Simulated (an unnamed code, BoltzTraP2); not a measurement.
# Rb3SeF (invented, antiperovskite type): band edges, effective masses and transport, part 3 of 3

Wanted: the gap, valleys, effective masses and constant-relaxation-time transport of Rb3SeF (invented, antiperovskite type).

unnamed code; DFT PBEsol, scalar-relativistic, plane waves, PAW.

So far, gap on the ground-state mesh (eV): 1.59 in steps 2, 3, 6 and 7. Also hole density-of-states mass at 300 K (m_e): step 8 (Boltzmann transport at constant relaxation time) 4.39.

## (9) BoltzTraP2

A public code on the same bands checks the own sums.

This step: DFT PBEsol, scalar-relativistic, plane waves, PAW; rigid bands, constant relaxation time (BoltzTraP2 26.3.1).

Run with:

```bash
btp2 -vv -n 4 interpolate -m 5 -e -0.1 -E 0.1 boltztrap.boltztrap
btp2 -vv -n 4 integrate interpolation.bt2 250:800:250
```

Numbers of over 12 decimals in the logs are rounded to 6 here.

What it wrote:

```text
[... loader messages cut ...]
INFO    │ successfully loaded a VASP calculation
INFO    │ Fermi energy: 0.071986
INFO    │ Number of independent second-order linear response tensors: 1
INFO    │ Nvalence (before BANDANA) = 50.0
INFO    │ BANDANA output
INFO    │ 19 0.00553828 0.019784 True
INFO    │ 20 0.00553828 0.019786 True
INFO    │ 21 0.00553828 0.019797 True
INFO    │ 22 0.019281 0.042769 True
INFO    │ 23 0.019281 0.042769 True
INFO    │ 24 0.019281 0.042769 True
INFO    │ 25 0.101200 0.190018 True
INFO    │ 26 0.153872 0.208220 True
INFO    │ Nvalence (after BANDANA chops off low and high lying bands) = 12.0
INFO    │ there are 35 irreducible k points in the input
INFO    │ 175 irreducible k points have been requested
INFO    │ 48 unique rotations
INFO    │ 8400 total k points in the sphere
INFO    │ 259 irreducible k points have been generated
INFO    │ the interpolation took 0.0113 s
INFO    │ about to save the results to <dir>
INFO    │ saving the results took 0.0142 s
INFO    │ successfully loaded a BT2 calculation
INFO    │ Fermi energy: 0.071986
INFO    │ sucessfully loaded interpolation.bt2
INFO    │ rebuilding the bands took 0.0848 s
INFO    │ computing the DOS took 0.0669 s
INFO    │ smoothing the DOS took 0.000533 s
INFO    │ Temperatures: [250. 500. 750.]
INFO    │ Fermi level from DFT: 0.071986
INFO    │ Refined Fermi level: 0.071967
INFO    │ Intrinsic chemical potential for each T: [0.07196731 0.07196731 0.07196731]
INFO    │ Chemical potentials: [0.02749055 0.0278859  0.02828125 0.02867659 0.02907194 0.02946729
INFO    │  ...
INFO    │ computing the FD moments took 0.0937 s
INFO    │ trace output file: interpolation.trace
INFO    │ conductivity/seebeck output file: interpolation.condtens
INFO    │ Hall coefficient output file: interpolation.halltens
INFO    │ JSON output file: interpolation.btj
```

Wall time 3.3 s (4 threads of Arm Neoverse V2, shared host); peak memory 0.77 GiB.

Resolved: 1.6 or more steps of the interpolation mesh to the thermal or Fermi wavevector, and some 400 points in the thermal shell; interpolated between the rows of .condtens and .halltens to the stated doping; x, y and z agree. Transport, by row:

```csv
T (K),"doping (cm^-3, + holes)",mu - E_VBM (eV),S x (uV/K),sigma/tau x (1/(Ω m s)),kappa_e/tau x (W/(m K s)),"R_H xyz, B along z (cm³/C)",resolved by the mesh
250,-1.00e21,2.204,-19.8,4.14e19,2.31e14,-0.00597,yes
250,-3.00e20,1.899,-26.6,1.49e19,8.64e13,-0.0202,no
250,-1.00e20,1.739,-44.3,5.11e18,3.13e13,-0.0663,no
250,-3.00e19,1.653,-120.6,1.73e18,8.37e12,-0.2,no
250,-1.00e19,1.608,-204.1,5.28e17,2.66e12,-0.655,no
250,-1.00e18,1.547,-385.7,5.00e16,2.72e11,-6.87,no
250,1.00e18,0.1109,679.1,2.36e16,1.23e11,2.56,yes
250,1.00e19,0.0608,481.1,2.37e17,1.23e12,0.253,yes
250,3.00e19,0.0362,387.2,7.15e17,3.73e12,0.082,yes
250,1.00e20,0.0071,286.6,2.43e18,1.27e13,0.0223,yes
250,3.00e20,-0.0246,201.3,7.50e18,3.87e13,0.0057,no
250,1.00e21,-0.0713,121.3,2.50e19,1.25e14,6.97e-4,no
500,-1.00e21,2.201,-30,4.00e19,4.81e14,-0.00618,yes
500,-3.00e20,1.893,-56.6,1.44e19,1.65e14,-0.0205,yes
500,-1.00e20,1.731,-102.9,5.16e18,5.65e13,-0.064,no
500,-3.00e19,1.63,-185.5,1.64e18,1.51e13,-0.208,yes
500,-1.00e19,1.568,-275.7,5.42e17,4.83e12,-0.63,yes
500,-1.00e18,1.461,-471.8,5.37e16,4.74e11,-6.37,yes
500,1.00e18,0.272,765.7,2.37e16,1.81e11,1.13,yes
500,1.00e19,0.1725,567.4,2.37e17,1.82e12,0.113,yes
500,3.00e19,0.1247,472.9,7.12e17,5.44e12,0.037,yes
500,1.00e20,0.0712,369.8,2.37e18,1.81e13,0.0106,yes
500,3.00e20,0.0192,276.9,7.10e18,5.40e13,0.00308,yes
500,1.00e21,-0.0478,178.1,2.32e19,1.77e14,6.15e-4,yes
750,-1.00e21,2.196,-45.4,3.99e19,7.14e14,-0.0062,yes
750,-3.00e20,1.882,-83.8,1.41e19,2.34e14,-0.0206,yes
750,-1.00e20,1.713,-144.4,5.07e18,7.80e13,-0.0633,yes
750,-3.00e19,1.595,-233.5,1.58e18,2.22e13,-0.21,yes
750,-1.00e19,1.512,-324.6,5.28e17,7.21e12,-0.631,yes
750,-1.00e18,1.357,-521.5,5.28e16,7.11e11,-6.32,yes
750,1.00e18,0.4498,799.7,2.24e16,2.00e11,0.866,yes
750,1.00e19,0.3008,601.3,2.24e17,2.00e12,0.0864,yes
750,3.00e19,0.2294,506.7,6.71e17,6.01e12,0.0286,yes
750,1.00e20,0.1502,403,2.23e18,2.00e13,0.00842,yes
750,3.00e20,0.0753,308.6,6.67e18,5.99e13,0.00267,yes
750,1.00e21,-0.0162,205.2,2.18e19,1.99e14,7.09e-4,yes
```

## (10) Results

| Item | Value |
| --- | --- |
| gap | 1.590 eV, direct |
| valence-band maximum | Γ |
| conduction-band minimum | Γ |
| electron masses (mₑ) | 0.47, 0.47, 0.47 |
| hole masses along [100], from the top branch down (mₑ) | 4.06, 4.06, 0.335 |
| hole masses along [111], from the top branch down (mₑ) | 0.959, 0.959, 0.722 |
| Seebeck coefficient at 300 K, n-type 1e19 cm⁻³ (x, y, z) | -215, -215, -215 µV/K |
| Seebeck coefficient at 300 K, p-type 1e19 cm⁻³ (x, y, z) | 504, 504, 504 µV/K |

Rb3SeF (invented, antiperovskite type) has a direct gap of 1.59 eV at this level, from Γ to Γ, with conductivity masses of 0.47 mₑ (from the curvature) for electrons and 1.2 mₑ (thermal average) for holes. The conduction valley is nearly isotropic. The valence top is 3-fold degenerate, so holes have several branches whose masses depend on direction. Spin–orbit coupling, left out here, would split a branch off, which lowers the hole density of states and the p-type Seebeck coefficient. At 1e20 cm⁻³ and 300 K the power factor over τ is larger for holes, by a factor of 9.6; equal relaxation times are assumed, which favours heavy bands. Between 1e17 and 1e18 cm⁻³ the Seebeck coefficient of holes falls by 198 µV/K, the (k/e) ln 10 = 198 µV/K a decade of a non-degenerate gas. Semilocal functionals usually give gaps that are too small, and light masses that are too light along with them. Spin–orbit coupling is left out, which can shift and split bands of the heavier elements. The structure was built on a prototype and is not known to exist; its stability against other structures was not tested. A zone-centre mode is imaginary: this structure is unstable and would distort. Heavy hole masses rest on level differences of a few meV, which the changing plane-wave count disturbs at this cutoff; they can be off by a quarter.

[Launcher and loader lines and one remark on files are left out of these logs.]

[Logs are printed without paths, hosts, clocks, repeated set-up lines and the standing remarks that a program may print on its own settings, such as how far it seeks lower states.]

[Hosts, paths, dates, database ids (printed as entryN), source tags and the programs' standing remarks are cut or masked in the printed files.]
